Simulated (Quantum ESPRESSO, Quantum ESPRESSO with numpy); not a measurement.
# SnI2 (invented, fluorite type): deformation potentials from strained cells, part 2 of 2

What does a small strain do to the gap and valleys of SnI2 (invented, fluorite type)? The cell was relaxed beforehand at this level; its volume lies 5.0 % over that of the starting entry.

Quantum ESPRESSO 7.5; DFT PBEsol, scalar-relativistic, plane waves, PseudoDojo norm-conserving pseudopotentials.

So far. Step 6 (Ground state of the strained cell: uniform, -1 %): The run ends at a pressure of 1.07 GPa. Step 8 (Ground state of the strained cell: along z, +1 %): The run ends at a pressure of -0.25 GPa.

### Step 10. Ground state of the strained cell: along z, -1 %

The same strain reversed: the difference of the two runs gives the linear term.

The cell differs from the one that the last finished run ended in (a 5.465 → 5.411 Å, b 5.465 → 5.411 Å, α 60.2 → 59.8°, β 60.2 → 59.8°, γ 59.7 → 60.3°).

scf.in

```
&CONTROL
  calculation = 'scf'
  prefix      = 'x'
  outdir      = './tmp'
  pseudo_dir  = './pseudo'
  tprnfor     = .true.
  tstress     = .true.
/
&SYSTEM
  ibrav       = 0
  nat         = 3
  ntyp        = 2
  ecutwfc     = 72.0
  occupations = 'fixed'
  nbnd        = 16
/
&ELECTRONS
  conv_thr         = 1.0d-10
  mixing_beta      = 0.7
  electron_maxstep = 100
/
ATOMIC_SPECIES
 Sn    118.7100  Sn.upf
 I     126.9045  I.upf
CELL_PARAMETERS angstrom
     0.000000000    3.845065202    3.806614550
     3.845065202    0.000000000    3.806614550
     3.845065202    3.845065202    0.000000000
ATOMIC_POSITIONS crystal
 Sn     0.000000000   0.000000000   0.000000000
 I      0.250000000   0.250000000   0.250000000
 I      0.750000000   0.750000000   0.750000000
K_POINTS automatic
 4 4 4 0 0 0
```

Command:

```sh
$ OMP_NUM_THREADS=1 mpirun -n 4 pw.x -nk 4 -in scf.in > scf.out
```

Output:

```text
[banner, memory and clock lines left out]
Program PWSCF v.7.5

     Message from routine setup:
     using ibrav=0 with symmetry is DISCOURAGED, use correct ibrav instead

     G-vector sticks info

     bravais-lattice index     =            0
     lattice parameter (alat)  =      10.2246  a.u.
     unit-cell volume          =     759.5789 (a.u.)^3
     number of atoms/cell      =            3
     number of atomic types    =            2
     number of electrons       =        28.00
[...]
atom    3 type  2   force =     0.00000000   -0.00000000    0.00000000

     Total force =     0.000000     Total SCF correction =     0.000000

     Computing stress (Cartesian axis) and pressure

          total   stress  (Ry/bohr**3)                   (kbar)     P=        3.80
   0.00001395   0.00000000   0.00000000            2.05        0.00        0.00
   0.00000000   0.00001395  -0.00000000            0.00        2.05       -0.00
  -0.00000000   0.00000000   0.00004964           -0.00        0.00        7.30

     XML data file, charge density, pseudopotentials, collected wavefunctions
[key lines of the parts left out:]
!    total energy              =    -209.14775832 Ry
convergence has been achieved in  12 iterations
```

It took 15 s on 4 MPI ranks of Arm Neoverse V1, shared host; peak memory 0.22 GiB; 58 s of CPU time.

The run ends at a pressure of 0.38 GPa.

### Step 11. Strained cell: along z, -1 %

bands.in

```
&CONTROL
  verbosity = 'high'
  calculation = 'bands'
  prefix      = 'x'
  outdir      = './tmp'
  pseudo_dir  = './pseudo'
/
&SYSTEM
  nbnd = 20
  ibrav       = 0
  nat         = 3
  ntyp        = 2
  ecutwfc     = 72.0
  occupations = 'fixed'
/
&ELECTRONS
  diago_full_acc = .true.
  diago_thr_init = 1.0d-9
  conv_thr         = 1.0d-10
  mixing_beta      = 0.7
  electron_maxstep = 100
/
ATOMIC_SPECIES
 Sn    118.7100  Sn.upf
 I     126.9045  I.upf
CELL_PARAMETERS angstrom
     0.000000000    3.845065202    3.806614550
     3.845065202    0.000000000    3.806614550
     3.845065202    3.845065202    0.000000000
ATOMIC_POSITIONS crystal
 Sn     0.000000000   0.000000000   0.000000000
 I      0.250000000   0.250000000   0.250000000
 I      0.750000000   0.750000000   0.750000000
K_POINTS crystal
 6
   0.000000000  0.223004719  0.223004719 1
   0.223004719  0.000000000  0.223004719 1
   0.223004719  0.223004719  0.000000000 1
   0.000000000  0.500000000  0.500000000 1
   0.500000000  0.000000000  0.500000000 1
   0.500000000  0.500000000  0.000000000 1
```

Command:

```sh
$ OMP_NUM_THREADS=1 mpirun -n 4 pw.x -nk 4 -in bands.in > bands.out
```

Output:

```text
[banner, memory and clock lines left out]
Program PWSCF v.7.5

     Atomic positions and unit cell read from directory:
     ./tmp/x.save/

     Message from routine setup:
     using ibrav=0 with symmetry is DISCOURAGED, use correct ibrav instead

     G-vector sticks info

     bravais-lattice index     =            0
     lattice parameter (alat)  =      10.2246  a.u.
     unit-cell volume          =     759.5789 (a.u.)^3
     number of atoms/cell      =            3
     number of atomic types    =            2
     number of electrons       =        28.00
[...]
7.4844  10.7162  11.3850  12.0428

          k =-0.0000 0.0000 0.3170 (  7815 PWs)   bands (ev):

[...]
7.5226  10.6728  11.4635  12.0762

          k = 0.7036 0.0000 0.0000 (  7848 PWs)   bands (ev):

[...]
8.7242  10.4278  11.7425  12.1281

     [... levels at further points cut ...]
          k = 0.0000 0.0000 0.7107 (  7848 PWs)   bands (ev):

   -16.2757 -16.2749 -16.2730 -16.2720 -16.2720  -7.2189  -6.7579  -2.1244
     1.0713   1.0713   3.1741   4.5127   4.5127   4.9769   6.6203   8.7221
     8.7221  10.4446  11.7423  12.1997

     XML data file, pseudopotentials, collected wavefunctions
```

It took 3.7 s on 4 MPI ranks; peak memory 0.22 GiB; 15 s of CPU time.

From the highest filled level of the list; bands 1 to 14 are filled. Levels at the listed points:

```csv
k1,k2,k3,band 12 (eV),band 13 (eV),band 14 (eV),band 15 (eV),band 16 (eV),band 17 (eV)
0,0.223,0.223,-1.524,-1.051,-0.936,1.245,2.505,2.507
0.223,0,0.223,-1.524,-1.051,-0.936,1.245,2.505,2.507
0.223,0.223,0,-1.516,-1.036,-1.036,1.22,2.546,2.546
0,0.5,0.5,-0.4917,-0.3838,-0.0773,1.67,3.673,3.747
0.5,0,0.5,-0.4917,-0.3838,-0.0773,1.67,3.673,3.747
0.5,0.5,0,-0.4642,-0.4642,0,1.643,3.745,3.745
```

### Step 12. Ground state of the strained cell: shear along [111], +1 %

A shear along [111] gives the trigonal potential and C44. The ions follow it, since the sublattices can shift against each other.

The cell differs from the one that the last finished run ended in (a 5.411 → 5.493 Å, b 5.411 → 5.493 Å, c 5.438 → 5.493 Å, α 59.8 → 58.7°, β 59.8 → 58.7°, γ 60.3 → 58.7°).

relax.in

```
&CONTROL
  calculation   = 'relax'
  prefix        = 'x'
  outdir        = './tmp'
  pseudo_dir    = './pseudo'
  tprnfor       = .true.
  tstress       = .true.
  forc_conv_thr = 1.5d-04
  etot_conv_thr = 1.0d-06
  nstep         = 40
/
&SYSTEM
  ibrav       = 0
  nat         = 3
  ntyp        = 2
  ecutwfc     = 72.0
  occupations = 'fixed'
  nbnd        = 16
/
&ELECTRONS
  conv_thr         = 1.0d-10
  mixing_beta      = 0.7
  electron_maxstep = 100
/
&IONS
/
ATOMIC_SPECIES
 Sn    118.7100  Sn.upf
 I     126.9045  I.upf
CELL_PARAMETERS angstrom
     0.076901304    3.883515854    3.883515854
     3.883515854    0.076901304    3.883515854
     3.883515854    3.883515854    0.076901304
ATOMIC_POSITIONS crystal
 Sn     0.000000000   0.000000000   0.000000000
 I      0.250000000   0.250000000   0.250000000
 I      0.750000000   0.750000000   0.750000000
K_POINTS automatic
 4 4 4 0 0 0
```

Command:

```sh
$ OMP_NUM_THREADS=1 mpirun -n 4 pw.x -nk 4 -in relax.in > relax.out
```

Output:

```text
[banner, memory and clock lines left out]
Program PWSCF v.7.5

     Message from routine setup:
     using ibrav=0 with symmetry is DISCOURAGED, use correct ibrav instead

     G-vector sticks info

     bravais-lattice index     =            0
     lattice parameter (alat)  =      10.3796  a.u.
     unit-cell volume          =     767.0228 (a.u.)^3
     number of atoms/cell      =            3
     number of atomic types    =            2
     number of electrons       =        28.00
[...]
bfgs converged in   8 scf cycles and   7 bfgs steps
     (criteria: energy <  1.0E-06 Ry, force <  1.5E-04 Ry/Bohr)

     End of BFGS Geometry Optimization

     Final energy             =    -209.1478998752 Ry

     File ./tmp/x.bfgs deleted, as requested
Begin final coordinates

ATOMIC_POSITIONS (crystal)
[...]
I                0.2485358750        0.2485358750        0.2485358750
I                0.7514641250        0.7514641250        0.7514641250
End final coordinates

     XML data file, charge density, pseudopotentials, collected wavefunctions
[key lines of the parts left out:]
!    total energy              =    -209.14789988 Ry
convergence has been achieved in   4 iterations
```

Elapsed: 62 s, on 4 MPI ranks; peak memory 0.22 GiB.

### Step 13. Strained cell: shear along [111], +1 %

bands.in

```
&CONTROL
  verbosity = 'high'
  calculation   = 'bands'
  prefix        = 'x'
  outdir        = './tmp'
  pseudo_dir    = './pseudo'
/
&SYSTEM
  nbnd = 20
  ibrav       = 0
  nat         = 3
  ntyp        = 2
  ecutwfc     = 72.0
  occupations = 'fixed'
/
&ELECTRONS
  diago_full_acc = .true.
  diago_thr_init = 1.0d-9
  conv_thr         = 1.0d-10
  mixing_beta      = 0.7
  electron_maxstep = 100
/
ATOMIC_SPECIES
 Sn    118.7100  Sn.upf
 I     126.9045  I.upf
CELL_PARAMETERS angstrom
     0.076901304    3.883515854    3.883515854
     3.883515854    0.076901304    3.883515854
     3.883515854    3.883515854    0.076901304
ATOMIC_POSITIONS crystal
 Sn     0.000000000   0.000000000   0.000000000
 I      0.248535875   0.248535875   0.248535875
 I      0.751464125   0.751464125   0.751464125
K_POINTS crystal
 6
   0.000000000  0.223004719  0.223004719 1
   0.223004719  0.000000000  0.223004719 1
   0.223004719  0.223004719  0.000000000 1
   0.000000000  0.500000000  0.500000000 1
   0.500000000  0.000000000  0.500000000 1
   0.500000000  0.500000000  0.000000000 1
```

Command:

```sh
$ OMP_NUM_THREADS=1 mpirun -n 4 pw.x -nk 4 -in bands.in > bands.out
```

Output:

```text
[banner, memory and clock lines left out]
Program PWSCF v.7.5

     Atomic positions and unit cell read from directory:
     ./tmp/x.save/

     Message from routine setup:
     using ibrav=0 with symmetry is DISCOURAGED, use correct ibrav instead

     G-vector sticks info

     bravais-lattice index     =            0
     lattice parameter (alat)  =      10.3796  a.u.
     unit-cell volume          =     767.0228 (a.u.)^3
     number of atoms/cell      =            3
     number of atomic types    =            2
     number of electrons       =        28.00
[...]
7.4057  10.6133  11.2837  11.9314

          k =-0.0032-0.0032 0.3186 (  7902 PWs)   bands (ev):

[...]
7.4057  10.6133  11.2837  11.9314

          k = 0.7144-0.0071-0.0071 (  7928 PWs)   bands (ev):

[...]
8.5821  10.3242  11.6593  12.0064

     [... levels at further points cut ...]
          k =-0.0071-0.0071 0.7144 (  7928 PWs)   bands (ev):

   -16.3996 -16.3975 -16.3972 -16.3925 -16.3905  -7.3191  -6.8303  -2.2074
     0.9900   1.0538   3.1195   4.3854   4.4489   4.7979   6.5087   8.5350
     8.5821  10.3242  11.6593  12.0064

     XML data file, pseudopotentials, collected wavefunctions
```

Wall time 3.8 s (4 MPI ranks); peak memory 0.22 GiB.

From the highest filled level of the list; bands 1 to 14 are filled. Levels at the listed points:

```csv
k1,k2,k3,band 12 (eV),band 13 (eV),band 14 (eV),band 15 (eV),band 16 (eV),band 17 (eV)
0,0.223,0.223,-1.422,-0.9639,-0.894,1.311,2.554,2.608
0.223,0,0.223,-1.422,-0.9639,-0.894,1.311,2.554,2.608
0.223,0.223,0,-1.422,-0.9639,-0.894,1.311,2.554,2.608
0,0.5,0.5,-0.4125,-0.349,0,1.711,3.737,3.784
0.5,0,0.5,-0.4125,-0.349,0,1.711,3.737,3.784
0.5,0.5,0,-0.4125,-0.349,0,1.711,3.737,3.784
```

### Step 14. Ground state of the strained cell: shear along [111], -1 %

The opposite sign, so that central differences cancel the even orders.

The cell differs from the one that the last finished run ended in (a 5.493 → 5.384 Å, b 5.493 → 5.384 Å, c 5.493 → 5.384 Å, α 58.7 → 61.3°, β 58.7 → 61.3°, γ 58.7 → 61.3°).

Changes to relax.in since step 12:

```diff
@@ -30,5 +30,5 @@
 CELL_PARAMETERS angstrom
-     0.076901304    3.883515854    3.883515854
-     3.883515854    0.076901304    3.883515854
-     3.883515854    3.883515854    0.076901304
+    -0.076901304    3.806614550    3.806614550
+     3.806614550   -0.076901304    3.806614550
+     3.806614550    3.806614550   -0.076901304
 ATOMIC_POSITIONS crystal
```

Command:

```sh
$ OMP_NUM_THREADS=1 mpirun -n 4 pw.x -nk 4 -in relax.in > relax.out
```

Output:

```text
[banner, memory and clock lines left out]
Program PWSCF v.7.5

     Message from routine setup:
     using ibrav=0 with symmetry is DISCOURAGED, use correct ibrav instead

     G-vector sticks info

     bravais-lattice index     =            0
     lattice parameter (alat)  =      10.1741  a.u.
     unit-cell volume          =     767.0197 (a.u.)^3
     number of atoms/cell      =            3
     number of atomic types    =            2
     number of electrons       =        28.00
[...]
bfgs converged in   8 scf cycles and   7 bfgs steps
     (criteria: energy <  1.0E-06 Ry, force <  1.5E-04 Ry/Bohr)

     End of BFGS Geometry Optimization

     Final energy             =    -209.1478681858 Ry

     File ./tmp/x.bfgs deleted, as requested
Begin final coordinates

ATOMIC_POSITIONS (crystal)
[...]
I                0.2519152665        0.2519152665        0.2519152665
I                0.7480847335        0.7480847335        0.7480847335
End final coordinates

     XML data file, charge density, pseudopotentials, collected wavefunctions
[key lines of the parts left out:]
!    total energy              =    -209.14786819 Ry
convergence has been achieved in   4 iterations
```

It took 64 s on 4 MPI ranks; peak memory 0.22 GiB.

### Step 15. Strained cell: shear along [111], -1 %

Changes to bands.in since step 13:

```diff
@@ -26,9 +26,9 @@
 CELL_PARAMETERS angstrom
-     0.076901304    3.883515854    3.883515854
-     3.883515854    0.076901304    3.883515854
-     3.883515854    3.883515854    0.076901304
+    -0.076901304    3.806614550    3.806614550
+     3.806614550   -0.076901304    3.806614550
+     3.806614550    3.806614550   -0.076901304
 ATOMIC_POSITIONS crystal
  Sn     0.000000000   0.000000000   0.000000000
- I      0.248535875   0.248535875   0.248535875
- I      0.751464125   0.751464125   0.751464125
+ I      0.251915266   0.251915266   0.251915266
+ I      0.748084734   0.748084734   0.748084734
 K_POINTS crystal
```

Command:

```sh
$ OMP_NUM_THREADS=1 mpirun -n 4 pw.x -nk 4 -in bands.in > bands.out
```

Output:

```text
[banner, memory and clock lines left out]
Program PWSCF v.7.5

     Atomic positions and unit cell read from directory:
     ./tmp/x.save/

     Message from routine setup:
     using ibrav=0 with symmetry is DISCOURAGED, use correct ibrav instead

     G-vector sticks info

     bravais-lattice index     =            0
     lattice parameter (alat)  =      10.1741  a.u.
     unit-cell volume          =     767.0197 (a.u.)^3
     number of atoms/cell      =            3
     number of atomic types    =            2
     number of electrons       =        28.00
[...]
7.4062  10.6140  11.2822  11.9312

          k = 0.0032 0.0032 0.3123 (  7908 PWs)   bands (ev):

[...]
7.4062  10.6140  11.2822  11.9312

          k = 0.7002 0.0071 0.0071 (  7940 PWs)   bands (ev):

[...]
8.5645  10.3251  11.6616  12.0077

     [... levels at further points cut ...]
          k = 0.0071 0.0071 0.7002 (  7940 PWs)   bands (ev):

   -16.4005 -16.3985 -16.3953 -16.3932 -16.3917  -7.3190  -6.8300  -2.2072
     0.9881   1.0564   3.1195   4.3855   4.4486   4.7991   6.5076   8.5498
     8.5645  10.3251  11.6616  12.0077

     XML data file, pseudopotentials, collected wavefunctions
```

It took 3.8 s on 4 MPI ranks; peak memory 0.22 GiB.

From the highest filled level of the list; bands 1 to 14 are filled. Levels at the listed points:

```csv
k1,k2,k3,band 12 (eV),band 13 (eV),band 14 (eV),band 15 (eV),band 16 (eV),band 17 (eV)
0,0.223,0.223,-1.421,-0.9624,-0.8982,1.31,2.551,2.607
0.223,0,0.223,-1.421,-0.9624,-0.8982,1.31,2.551,2.607
0.223,0.223,0,-1.421,-0.9624,-0.8982,1.31,2.551,2.607
0,0.5,0.5,-0.4137,-0.3505,0,1.708,3.751,3.765
0.5,0,0.5,-0.4137,-0.3505,0,1.708,3.751,3.765
0.5,0.5,0,-0.4137,-0.3505,0,1.708,3.751,3.765
```

### Step 16. Deformation potentials

Levels of different cells share no zero. Differences between bands need none; single edges are taken against the potential at the nuclei and a deep semicore band.

This step: DFT PBEsol, scalar-relativistic, plane waves, PseudoDojo norm-conserving pseudopotentials (Quantum ESPRESSO with numpy post-processing).

This step gave:

```yaml
bulk_modulus: 31.4 GPa
conduction_volume_potential: 1.82 eV, from the deepest semicore band
valence_volume_potential: 0.584 eV, from the deepest semicore band
c11: 65 GPa
c12: 14.5 GPa
c44: 2.5 GPa
u_of_the_delta_valleys: 2.538 eV, Herring-Vogt Xi_u of that conduction valley
effective_acoustic_potentials: 2.71 eV, electrons, as the scattering model takes them: the volume part, with a shear part where a uniaxial potential or b and d were obtained; below cubic symmetry the r.m.s. over the strain directions that were run, each counted once
volume_deformation_potential_of_the_gap: 1.236 eV, dE_gap/dlnV
pressure_coefficient_of_the_gap: -39.4 meV/GPa
```

Central differences at +-0.01; hydro per unit volume strain; trig: xy = yz = xz; mean over a degenerate set; potential at the nuclei: smooth potential under a Gaussian of 0.2 Å, mean over atoms; neither reference gives absolute potentials. Deformation, by row:

```csv
strain,band,point,kx (Å⁻¹),ky (Å⁻¹),kz (Å⁻¹),"dE/d(strain), from the electrostatic potential at the nuclei (eV)",the same from the deepest semicore band (eV),lowest branch less the mean (eV),highest branch less the mean (eV)
hydro,conduction,Γ-X 0.45,0.364,0,0,-0.037,1.82,-,-
hydro,valence,X,-0.817,0,0,-1.273,0.584,-,-
zz,conduction,Γ-X 0.45,0.364,0,0,-0.882,0.987,-,-
zz,conduction,Γ-X 0.45,0,0,0.364,1.656,3.525,-,-
zz,valence,X,-0.817,0,0,1.243,3.112,-,-
zz,valence,X,0,0,-0.817,-6.304,-4.435,-,-
trig,conduction,Γ-X 0.45,0.364,0,0,-0.031,-0.08,-,-
trig,valence,X,-0.817,0,0,-0.063,-0.113,-,-
```

One per cent more volume, by uniform scaling, moves the gap of 1.31 eV by +12 meV.

### Step 17. Results

| Property | Result |
| --- | --- |
| bulk modulus | 31.4 GPa |
| conduction volume potential | 1.82 eV, from the deepest semicore band |
| valence volume potential | 0.584 eV, from the deepest semicore band |
| C11 | 65 GPa |
| C12 | 14.5 GPa |
| C44 | 2.5 GPa |
| Ξu of the Δ valleys | 2.538 eV, Herring-Vogt Xi_u of that conduction valley |
| effective acoustic potentials | 2.71 eV, electrons, as the scattering model takes them: the volume part, with a shear part where a uniaxial potential or b and d were obtained; below cubic symmetry the r.m.s. over the strain directions that were run, each counted once |
| volume deformation potential of the gap | 1.236 eV, dE_gap/dlnV |
| pressure coefficient of the gap | -39.4 meV/GPa |

In words: The gap changes by 1.24 eV per unit of uniform volume strain, and by -39 meV per GPa of hydrostatic pressure. Uniform shrinking of the cell narrows the gap. A stretch along a cube axis splits the equivalent conduction valleys, which repopulates them and changes the conductivity mass. Differences between bands need no reference. Shifts of a single edge depend on the reference, and neither one used here is absolute. Spin–orbit coupling is left out, which can shift and split bands of the heavier elements. The structure was built on a prototype and is not known to exist; its stability against other structures was not tested.

[Launcher and loader lines and one remark on files are left out of these logs.]

[Logs are printed without paths, hosts, clocks, repeated set-up lines and the standing remarks that a program may print on its own settings, such as how far it seeks lower states.]

[Hosts, paths, dates, database ids (printed as entryN), source tags and the programs' standing remarks are cut or masked in the printed files.]
